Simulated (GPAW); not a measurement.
## Settings that the conductance of pentane-1,5-dithiol between two Cu chains needs

Aim: the cheapest settings that leave the conductance of pentane-1,5-dithiol between two Cu chains unchanged.

Program: GPAW 26.7.0. Level of theory: GPAW LCAO, PAW setups; Landauer transmission from Green's functions with principal layers (ASE), zero bias. Results are calculated unless marked as measured.

### 1. Set-up

The cell holds 27 atoms: 10 Cu, 2 S, 10 H and 5 C. Cell: a = 11.599 Å, b = 11.689 Å, c = 31.284 Å, α = 90.0°, β = 90.0°, γ = 90.0°. Regions: left lead, 5 atoms (5 Cu); channel, 17 atoms (2 S, 10 H and 5 C); right lead, 5 atoms (5 Cu). Vacuum lies along a and b. The structure is stacked along c, and the current runs across the ab planes.

### 2. Base settings

All settings start at ordinary values; they are then varied in turn, with meshes following the cell where its length changes.

File run.py:

```python
import json
import numpy as np
from ase import Atoms
from ase.transport.calculators import TransportCalculator
from gpaw import GPAW, FermiDirac
from gpaw.lcao.tools import get_lcao_hamiltonian
from scipy.linalg import eigh

# The junction with lead layers at both ends, along the third cell vector
device = Atoms(
    ['Cu', 'Cu', 'Cu', 'Cu', 'Cu', 'S', 'H', 'H', 'C', 'C', 'H', 'H', 'H', 'C', 'H', 'H', 'H', 'C', 'C', 'H', 'H', 'S', 'Cu', 'Cu', 'Cu', 'Cu', 'Cu'],
    positions=[
        [5.79973, 5.84448, 1.15000],
        [5.79973, 5.84448, 3.45000],
        [5.79973, 5.84448, 5.75000],
        [5.79973, 5.84448, 8.05000],
        [5.79973, 5.84448, 10.35000],
        [6.67257, 4.12960, 11.62806],
        [8.34604, 5.02176, 13.09647],
        [8.34582, 3.25001, 13.10133],
        [7.70332, 4.13602, 13.12243],
        [6.83407, 4.13808, 14.37707],
        [6.18566, 5.02333, 14.38501],
        [6.18289, 3.25485, 14.38530],
        [8.34946, 5.01917, 15.64182],
        [7.69735, 4.13718, 15.64182],
        [8.34748, 3.25372, 15.64182],
        [6.18288, 3.25487, 16.89834],
        [6.18568, 5.02334, 16.89864],
        [6.83407, 4.13809, 16.90657],
        [7.70332, 4.13601, 18.16121],
        [8.34581, 3.25000, 18.18231],
        [8.34606, 5.02175, 18.18717],
        [6.67257, 4.12960, 19.65558],
        [5.79973, 5.84448, 20.93364],
        [5.79973, 5.84448, 23.23364],
        [5.79973, 5.84448, 25.53364],
        [5.79973, 5.84448, 27.83364],
        [5.79973, 5.84448, 30.13364]],
    cell=[[11.59946, 0.0, 0.0], [0.0, 11.68896, 0.0], [0.0, 0.0, 31.28364]],
    pbc=True)

# One principal layer of the lead: the first 3 atoms of the device
lead = Atoms(
    ['Cu', 'Cu', 'Cu'],
    positions=[
        [5.79973, 5.84448, 1.15000],
        [5.79973, 5.84448, 3.45000],
        [5.79973, 5.84448, 5.75000]],
    cell=[[11.59946, 0.0, 0.0], [0.0, 11.68896, 0.0], [0.0, 0.0, 6.9]],
    pbc=True)

settings = dict(mode='lcao', basis='szp(dzp)', xc='PBE', h=0.2,
                occupations=FermiDirac(0.1), maxiter=250,
                mixer=dict(beta=0.1, nmaxold=8, weight=100.0),
                convergence=dict(density=0.0001))
energies = np.arange(-2, 2 + 1e-9, 0.05)
eta = 0.0001
n1, n2 = 1, 1
# k and -k transmit alike, so half of the mesh across the current serves
mesh = [(i, j) for i in range(n1) for j in range(n2) if (i, j) <= (-i % n1, -j % n2)]
weights = np.array([1 if (i, j) == (-i % n1, -j % n2) else 2 for i, j in mesh]) / (n1 * n2)

# [... helper functions left out ...]
fermi_lead = ground_state(lead, (1, 1, 16), 'lead.txt')
fermi_device = ground_state(device, (1, 1, 3), 'device.txt')
# [... loop over the mesh left out, but for ...]
        # Shift the lead onto the potential of the device's first layer
        shift = ((H[:, 0, 0] - H0[:, 0, 0]) / S0[0, 0]).real.mean()
# [...]
kT = 8.617333e-5 * 77
bias = [0.1, 0.2, 0.5, 1.0, 1.5, 2.0]
# [... integrals and printing left out ...]
```

The run is started by

```console
$ OMP_NUM_THREADS=1 OPENBLAS_NUM_THREADS=2 python run.py
```

Log:

```text
basis functions: device 193, principal layer 27
Fermi level: lead -4.0459 eV, device -4.0025 eV; lead shifted by -0.0016 eV
largest coupling past the next layer 4.61e-05 eV, largest misfit of the first layer 0.023 eV
  E-E_F (eV)   T (one spin)  channels
    -2.000    6.6488e-02    1.0000
    -1.950    4.1008e-08    1.0000
    -1.900    1.8052e-06    1.0000
    -1.850    9.7089e-04    1.0000
    -1.800    4.1263e-01    1.0000
    -1.750    1.4688e-03    1.0000
    -1.700    1.9096e-03    3.0000
    -1.650    1.6374e-03    3.0000
    -1.600    1.5386e-03    3.0000
    -1.550    1.4636e-03    3.0000
    -1.500    1.2968e-03    3.0000
    -1.450    1.5643e-03    3.0000
    -1.400    2.9731e-03    3.0000
    -1.350    7.0884e-02    3.0000
    -1.300    1.2360e-05    3.0000
    -1.250    3.5018e-03    4.0000
[...]
1.650    5.9474e-05    1.0000
     1.700    5.6393e-05    1.0000
     1.750    5.3569e-05    1.0000
     1.800    5.0972e-05    1.0000
     1.850    4.8579e-05    1.0000
     1.900    4.6367e-05    1.0000
     1.950    4.4318e-05    1.0000
     2.000    4.2418e-05    1.0000
conductance at 77 K: 0.018298 G0 a cell; thermopower 27.72 uV/K
current from the zero-bias T(E) at 0.1 V: 0.16093 uA
current from the zero-bias T(E) at 0.2 V: 0.49901 uA
current from the zero-bias T(E) at 0.5 V: 7.2139 uA
current from the zero-bias T(E) at 1.0 V: 11.379 uA
current from the zero-bias T(E) at 1.5 V: 11.518 uA
current from the zero-bias T(E) at 2.0 V: 11.577 uA
```

It took 3.3 min on 2 threads of Intel Xeon Platinum 8259CL at 2.50GHz (Skylake/Cascade Lake), shared host; peak memory 1.5 GiB.

Numbers from this step:

```yaml
conductance: 0.01830 G₀
thermopower: 27.72 μV/K
largest_coupling_past_the_next_principal_layer: 4.61e-5 eV
largest_misfit_of_the_first_principal_layer: 0.02276 eV
shift_that_aligns_the_lead: -0.001564 eV
basis_functions_of_the_junction: 193
basis_functions_of_a_principal_layer: 27
transmission_at_the_fermi_level_one_spin: 0.01771
open_channels_of_the_lead_at_the_fermi_level_one_spin: 1
```

One spin. Table of transmission, zone mean by energy, zero at the Fermi level:

energy (eV), log10 transmission, zone mean and a bar from the least value:
```
    -2.00       -1.2 #######################
    -1.85       -3.0 ############
    -1.80       -0.4 ############################
    -1.70       -2.7 ##############
    -1.60       -2.8 #############
    -1.45       -2.8 #############
    -1.30       -4.9 
    -1.15       -1.6 #####################
    -1.05       -2.0 ##################
    -0.90       -2.6 ##############
    -0.75       -2.6 ##############
    -0.60       -2.2 #################
    -0.50       -1.7 ####################
    -0.35       -0.7 ##########################
    -0.20       -0.1 ##############################
    -0.05       -1.4 ######################
     0.00       -1.8 ####################
     0.05       -2.0 ##################
     0.20       -2.6 ##############
     0.35       -2.9 ############
     0.50       -3.2 ##########
     0.60       -3.4 #########
     0.75       -3.6 ########
     0.90       -3.7 #######
     1.05       -3.9 ######
     1.15       -3.9 ######
     1.30       -4.0 #####
     1.45       -4.1 #####
     1.60       -4.2 ####
     1.70       -4.2 ####
     1.85       -4.3 ####
     2.00       -4.4 ###
```

Crossings of the lead's bands, unfolded to its shortest repeat. The open channels, zone mean by energy, zero at the Fermi level:

| energy (eV) | open channels, zone mean |
| --- | --- |
| -2.00 | 1 |
| -1.85 | 1 |
| -1.70 | 3 |
| -1.60 | 3 |
| -1.45 | 3 |
| -1.30 | 3 |
| -1.15 | 4 |
| -1.05 | 4 |
| -0.90 | 4 |
| -0.75 | 6 |
| -0.60 | 6 |
| -0.50 | 6 |
| -0.35 | 4 |
| -0.20 | 3 |
| -0.05 | 1 |
| 0.00 | 1 |
| 0.05 | 1 |
| 0.20 | 1 |
| 0.35 | 1 |
| 0.50 | 1 |
| 0.60 | 1 |
| 0.75 | 1 |
| 0.90 | 1 |
| 1.05 | 1 |
| 1.15 | 1 |
| 1.30 | 1 |
| 1.45 | 1 |
| 1.60 | 1 |
| 1.70 | 1 |
| 1.85 | 1 |
| 2.00 | 1 |

Not self-consistent under bias; the bias window is split evenly. Table of current through one cell, from the zero-bias transmission by bias:

| bias (V) | current through one cell, from the zero-bias transmission (μA) |
| --- | --- |
| 0.100 | 0.161 |
| 0.200 | 0.499 |
| 0.500 | 7.21 |
| 1.000 | 11.4 |
| 1.500 | 11.5 |
| 2.000 | 11.6 |

Couplings past the next layer reach 4.6e-5 eV, small enough to drop; the matrix elements of the cell's first layer differ from the bulk lead's by up to 0.023 eV. That layer keeps its own values in the calculation, and only beyond it is the lead taken as perfect. The Fermi levels of lead and junction count from different zeros of potential, one for each periodic cell; with both set to zero, the small remaining shift is what aligns them. By hand: G = 0.01830 × 77.48 μS = 1.42 μS, a resistance of 705 kΩ; at 0.1 V a linear junction would pass 0.142 μA, and the integral over the bias window gives 0.161 μA. Mott's formula, S = -(π²/3)(k_B²T/e) d ln T/dE, has the prefactor 1.88 μV/K·eV at 77 K; T = 0.03975 at -0.05 eV and 0.009542 at 0.05 eV give a slope of -14.3 per eV and S = 26.8 μV/K, beside 27.7 μV/K from the thermal integral, which interpolates the same grid.

### 3. Energy step: de = 0.2

The thermal integrals interpolate T(E), so the step must resolve what lies within a few kT of the Fermi level.

Edit run.py of step 2 so:

```diff
@@ -56,3 +56,3 @@
                 convergence=dict(density=0.0001))
-energies = np.arange(-2, 2 + 1e-9, 0.05)
+energies = np.arange(-2, 2 + 1e-9, 0.2)
 eta = 0.0001
```

Log:

```text
basis functions: device 193, principal layer 27
Fermi level: lead -4.0459 eV, device -4.0025 eV; lead shifted by -0.0016 eV
largest coupling past the next layer 4.61e-05 eV, largest misfit of the first layer 0.023 eV
  E-E_F (eV)   T (one spin)  [channel counts left out]
    -2.000    6.6488e-02
    -1.800    4.1263e-01
    -1.600    1.5386e-03
    -1.400    2.9731e-03
    -1.200    1.6869e-02
    -1.000    6.0782e-03
    -0.800    2.0216e-03
    -0.600    6.1502e-03
    -0.400    6.3273e-02
    -0.200    8.7577e-01
    -0.000    1.7707e-02
     0.200    2.6449e-03
     0.400    8.9024e-04
     0.600    4.1805e-04
     0.800    2.3718e-04
     1.000    1.5251e-04
     1.200    1.0710e-04
     1.400    8.0162e-05
     1.600    6.2846e-05
     1.800    5.0972e-05
     2.000    4.2418e-05
conductance at 77 K: 0.018859 G0 a cell; thermopower 29.28 uV/K
current from the zero-bias T(E) at 0.1 V: 0.17543 uA
current from the zero-bias T(E) at 0.2 V: 0.52637 uA
current from the zero-bias T(E) at 0.5 V: 5.9935 uA
current from the zero-bias T(E) at 1.0 V: 8.6417 uA
current from the zero-bias T(E) at 1.5 V: 8.7896 uA
current from the zero-bias T(E) at 2.0 V: 8.8599 uA
```

Elapsed: 3.3 min, on 2 threads; peak memory 1.5 GiB.

Numbers from this step:

```
conductance : 0.01886 G₀
```

One spin. Table of transmission, zone mean by energy, zero at the Fermi level:

| energy (eV) | transmission, zone mean |
| --- | --- |
| -2.00 | 0.0665 |
| -1.80 | 0.413 |
| -1.60 | 0.00154 |
| -1.40 | 0.00297 |
| -1.20 | 0.0169 |
| -1.00 | 0.00608 |
| -0.80 | 0.00202 |
| -0.60 | 0.00615 |
| -0.40 | 0.0633 |
| -0.20 | 0.876 |
| 0.00 | 0.0177 |
| 0.20 | 0.00264 |
| 0.40 | 8.9e-4 |
| 0.60 | 4.2e-4 |
| 0.80 | 2.4e-4 |
| 1.00 | 1.5e-4 |
| 1.20 | 1.1e-4 |
| 1.40 | 8.0e-5 |
| 1.60 | 6.3e-5 |
| 1.80 | 5.1e-5 |
| 2.00 | 4.2e-5 |

Not self-consistent under bias; the bias window is split evenly. Table of current through one cell, from the zero-bias transmission by bias:

| bias (V) | current through one cell, from the zero-bias transmission (μA) |
| --- | --- |
| 0.100 | 0.175 |
| 0.200 | 0.526 |
| 0.500 | 5.99 |
| 1.000 | 8.64 |
| 1.500 | 8.79 |
| 2.000 | 8.86 |

The conductance, 0.0189 G₀, lies 3.1 % above that of the base run.

### 4. Varying the energy step: de = 0.1

Edit run.py of step 3 so:

```diff
@@ -56,3 +56,3 @@
                 convergence=dict(density=0.0001))
-energies = np.arange(-2, 2 + 1e-9, 0.2)
+energies = np.arange(-2, 2 + 1e-9, 0.1)
 eta = 0.0001
```

Log:

```text
basis functions: device 193, principal layer 27
Fermi level: lead -4.0459 eV, device -4.0025 eV; lead shifted by -0.0016 eV
largest coupling past the next layer 4.61e-05 eV, largest misfit of the first layer 0.023 eV
  E-E_F (eV)   T (one spin)  channels
    -2.000    6.6488e-02    1.0000
    -1.900    1.8052e-06    1.0000
    -1.800    4.1263e-01    1.0000
    -1.700    1.9096e-03    3.0000
    -1.600    1.5386e-03    3.0000
    -1.500    1.2968e-03    3.0000
    -1.400    2.9731e-03    3.0000
    -1.300    1.2360e-05    3.0000
    -1.200    1.6869e-02    4.0000
    -1.100    1.9466e-02    4.0000
    -1.000    6.0782e-03    4.0000
    -0.900    2.4439e-03    4.0000
    -0.800    2.0216e-03    4.0000
    -0.700    3.0372e-03    6.0000
    -0.600    6.1502e-03    6.0000
    -0.500    1.8244e-02    6.0000
[...]
1.300    9.2035e-05    1.0000
     1.400    8.0162e-05    1.0000
     1.500    7.0630e-05    1.0000
     1.600    6.2846e-05    1.0000
     1.700    5.6393e-05    1.0000
     1.800    5.0972e-05    1.0000
     1.900    4.6367e-05    1.0000
     2.000    4.2418e-05    1.0000
conductance at 77 K: 0.018787 G0 a cell; thermopower 31.14 uV/K
current from the zero-bias T(E) at 0.1 V: 0.17488 uA
current from the zero-bias T(E) at 0.2 V: 0.53203 uA
current from the zero-bias T(E) at 0.5 V: 6.4636 uA
current from the zero-bias T(E) at 1.0 V: 10.448 uA
current from the zero-bias T(E) at 1.5 V: 10.588 uA
current from the zero-bias T(E) at 2.0 V: 10.649 uA
```

Run time: 3.3 min. Hardware: 2 threads; peak memory 1.5 GiB.

Numbers from this step:

| Item | Value |
| --- | --- |
| conductance | 0.01879 G₀ |

One spin. The transmission, zone mean by energy, zero at the Fermi level:

energy (eV), log10 transmission, zone mean and a bar from the least value:
```
    -2.00       -1.2 ######################
    -1.80       -0.4 ############################
    -1.60       -2.8 ###########
    -1.40       -2.5 #############
    -1.20       -1.8 ##################
    -1.00       -2.2 ###############
    -0.90       -2.6 ############
    -0.70       -2.5 #############
    -0.50       -1.7 ##################
    -0.30       -0.3 ############################
    -0.20       -0.1 ##############################
    -0.10       -0.9 ########################
     0.00       -1.8 ##################
     0.10       -2.2 ###############
     0.30       -2.8 ###########
     0.50       -3.2 ########
     0.70       -3.5 ######
     0.90       -3.7 ####
     1.00       -3.8 ####
     1.20       -4.0 ###
     1.40       -4.1 ##
     1.60       -4.2 #
     1.80       -4.3 #
     2.00       -4.4
```

Crossings of the lead's bands, unfolded to its shortest repeat. Open channels, zone mean against energy, zero at the Fermi level:

| energy (eV) | open channels, zone mean |
| --- | --- |
| -2.00 | 1 |
| -1.80 | 1 |
| -1.60 | 3 |
| -1.40 | 3 |
| -1.20 | 4 |
| -1.00 | 4 |
| -0.90 | 4 |
| -0.70 | 6 |
| -0.50 | 6 |
| -0.30 | 4 |
| -0.10 | 1 |
| 0.00 | 1 |
| 0.10 | 1 |
| 0.30 | 1 |
| 0.50 | 1 |
| 0.70 | 1 |
| 0.90 | 1 |
| 1.00 | 1 |
| 1.20 | 1 |
| 1.40 | 1 |
| 1.60 | 1 |
| 1.80 | 1 |
| 2.00 | 1 |

Not self-consistent under bias; the bias window is split evenly. Current through one cell, from the zero-bias transmission against bias:

| bias (V) | current through one cell, from the zero-bias transmission (μA) |
| --- | --- |
| 0.100 | 0.175 |
| 0.200 | 0.532 |
| 0.500 | 6.46 |
| 1.000 | 10.4 |
| 1.500 | 10.6 |
| 2.000 | 10.6 |

The conductance, 0.0188 G₀, lies 2.7 % above that of the base run.

### 5. Varying the energy step: de = 0.025

Edit run.py of step 4 so:

```diff
@@ -56,3 +56,3 @@
                 convergence=dict(density=0.0001))
-energies = np.arange(-2, 2 + 1e-9, 0.1)
+energies = np.arange(-2, 2 + 1e-9, 0.025)
 eta = 0.0001
```

Log:

```text
basis functions: device 193, principal layer 27
Fermi level: lead -4.0459 eV, device -4.0025 eV; lead shifted by -0.0016 eV
largest coupling past the next layer 4.61e-05 eV, largest misfit of the first layer 0.023 eV
  E-E_F (eV)   T (one spin)  [channel counts left out]
    -2.000    6.6488e-02
    -1.975    2.8545e-03
    -1.950    4.1008e-08
[...]
1.975    4.3351e-05
     2.000    4.2418e-05
conductance at 77 K: 0.018133 G0 a cell; thermopower 27.12 uV/K
current from the zero-bias T(E) at 0.1 V: 0.15861 uA
current from the zero-bias T(E) at 0.2 V: 0.4914 uA
current from the zero-bias T(E) at 0.5 V: 7.4746 uA
current from the zero-bias T(E) at 1.0 V: 11.839 uA
current from the zero-bias T(E) at 1.5 V: 11.982 uA
current from the zero-bias T(E) at 2.0 V: 12.041 uA
```

Wall time 3.3 min (2 threads); peak memory 1.5 GiB.

One spin. The transmission, zone mean by energy, zero at the Fermi level:

| energy (eV) | transmission, zone mean |
| --- | --- |
| -2.000 | 0.0665 |
| -1.800 | 0.413 |
| -1.600 | 0.00154 |
| -1.400 | 0.00297 |
| -1.200 | 0.0169 |
| -1.000 | 0.00608 |
| -0.800 | 0.00202 |
| -0.600 | 0.00615 |
| -0.475 | 0.0949 |
| -0.400 | 0.0633 |
| -0.200 | 0.876 |
| 0.000 | 0.0177 |
| 0.200 | 0.00264 |
| 0.400 | 8.9e-4 |
| 0.600 | 4.2e-4 |
| 0.800 | 2.4e-4 |
| 1.000 | 1.5e-4 |
| 1.200 | 1.1e-4 |
| 1.400 | 8.0e-5 |
| 1.600 | 6.3e-5 |
| 1.800 | 5.1e-5 |
| 2.000 | 4.2e-5 |

The conductance, 0.0181 G₀, lies 0.9 % below that of the base run.

### 6. Varying the energy step: de = 0.0125

Edit run.py of step 5 so:

```diff
@@ -56,3 +56,3 @@
                 convergence=dict(density=0.0001))
-energies = np.arange(-2, 2 + 1e-9, 0.025)
+energies = np.arange(-2, 2 + 1e-9, 0.0125)
 eta = 0.0001
```

Log:

```text
basis functions: device 193, principal layer 27
Fermi level: lead -4.0459 eV, device -4.0025 eV; lead shifted by -0.0016 eV
largest coupling past the next layer 4.61e-05 eV, largest misfit of the first layer 0.023 eV
  E-E_F (eV)   T (one spin)  channels
    -2.000    6.6488e-02    1.0000
    -1.988    2.0352e-02    1.0000
    -1.975    2.8545e-03    1.0000
[...]
1.987    4.2880e-05    1.0000
     2.000    4.2418e-05    1.0000
conductance at 77 K: 0.018081 G0 a cell; thermopower 27.03 uV/K
current from the zero-bias T(E) at 0.1 V: 0.15803 uA
current from the zero-bias T(E) at 0.2 V: 0.48967 uA
current from the zero-bias T(E) at 0.5 V: 7.5617 uA
current from the zero-bias T(E) at 1.0 V: 11.893 uA
current from the zero-bias T(E) at 1.5 V: 12.033 uA
current from the zero-bias T(E) at 2.0 V: 12.091 uA
```

The job ended after 3.4 min (2 threads; peak memory 1.5 GiB).

One spin. The transmission, zone mean by energy, zero at the Fermi level:

| energy (eV) | transmission, zone mean |
| --- | --- |
| -2.000 | 0.0665 |
| -1.900 | 1.8e-6 |
| -1.800 | 0.413 |
| -1.700 | 0.00191 |
| -1.600 | 0.00154 |
| -1.500 | 0.00130 |
| -1.400 | 0.00297 |
| -1.337 | 0.832 |
| -1.300 | 1.2e-5 |
| -1.200 | 0.0169 |
| -1.100 | 0.0195 |
| -1.000 | 0.00608 |
| -0.900 | 0.00244 |
| -0.800 | 0.00202 |
| -0.700 | 0.00304 |
| -0.600 | 0.00615 |
| -0.500 | 0.0182 |
| -0.475 | 0.0949 |
| -0.400 | 0.0633 |
| -0.300 | 0.462 |
| -0.212 | 0.916 |
| -0.200 | 0.876 |
| -0.100 | 0.130 |
| 0.000 | 0.0177 |
| 0.100 | 0.00579 |
| 0.200 | 0.00264 |
| 0.300 | 0.00145 |
| 0.400 | 8.9e-4 |
| 0.500 | 5.9e-4 |
| 0.600 | 4.2e-4 |
| 0.700 | 3.1e-4 |
| 0.800 | 2.4e-4 |
| 0.900 | 1.9e-4 |
| 1.000 | 1.5e-4 |
| 1.100 | 1.3e-4 |
| 1.200 | 1.1e-4 |
| 1.300 | 9.2e-5 |
| 1.400 | 8.0e-5 |
| 1.500 | 7.1e-5 |
| 1.600 | 6.3e-5 |
| 1.700 | 5.6e-5 |
| 1.800 | 5.1e-5 |
| 1.900 | 4.6e-5 |
| 2.000 | 4.2e-5 |

The conductance, 0.0181 G₀, lies 1.2 % below that of the base run.

### 7. Convergence in the energy step

The runs and the base run on one axis.

This step: convergence of the conductance (GPAW 26.7.0).

Conductance against energy step:

| energy step (eV) | conductance (G₀) |
| --- | --- |
| 0.0125 | 0.0181 |
| 0.0250 | 0.0181 |
| 0.0500 | 0.0183 |
| 0.1000 | 0.0188 |
| 0.2000 | 0.0189 |

(Continued in part 2 of 4.)

[Logs are printed without paths, hosts, clocks, repeated set-up lines and the standing remarks that a program may print on its own settings, such as how far it seeks lower states.]

[Hosts, paths, dates, database ids (printed as entryN), source tags and the programs' standing remarks are cut or masked in the printed files.]
